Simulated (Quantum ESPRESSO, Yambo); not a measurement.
Planning a run of Quantum ESPRESSO 7.5 on GeH (chair-type functionalised monolayer). The input:

```
&control
  calculation = 'nscf'
  prefix = 'x'
  outdir = 'o'
  pseudo_dir = 'pseudo'
/
&system
  ibrav = 0
  nat = 4
  ntyp = 2
  ecutwfc = 116.0
  nbnd = 173
  force_symmorphic = .true.
/
&electrons
  conv_thr = 1e-9
  electron_maxstep = 80
  diago_full_acc = .true.
  diago_thr_init = 5e-6
/
ATOMIC_SPECIES
  Ge 72.63 Ge.upf
  H 1.008 H.upf
CELL_PARAMETERS angstrom
  4.0713161143 -0.0000000001 0.0000000000
  -2.0356580571 3.5258631818 0.0000000000
  0.0000000000 0.0000000000 17.0000000000
ATOMIC_POSITIONS crystal
  Ge 0.3333333333 0.6666666667 0.5216208594
  Ge 0.6666666667 0.3333333333 0.4783791406
  H 0.3333333333 0.6666666667 0.6128782316
  H 0.6666666667 0.3333333333 0.3871217684
K_POINTS automatic
  9 9 1 0 0 0
```

```sh
OMP_NUM_THREADS=1 mpirun -n 4 pw.x -nk 4 -in pw.in > pw.out
```

Question: How long will it take on 4 MPI ranks of Arm Neoverse V1, shared host, and how much memory?

It took 3.1 min; on shared hardware allow 93 s to 6.2 min. Peak host memory was 2.5 GiB.

[Paths, hosts, dates, memory and timing lines, banners, echoed tables and standing remarks are left out of the program output.]

[Logs are printed without paths, hosts, clocks, repeated set-up lines and the standing remarks that a program may print on its own settings, such as how far it seeks lower states.]

[Runs of the session that timed out or met a known fault of the program may be left out.]

[Hosts, paths, dates, database ids (printed as entryN), source tags and the programs' standing remarks are cut or masked in the printed files.]
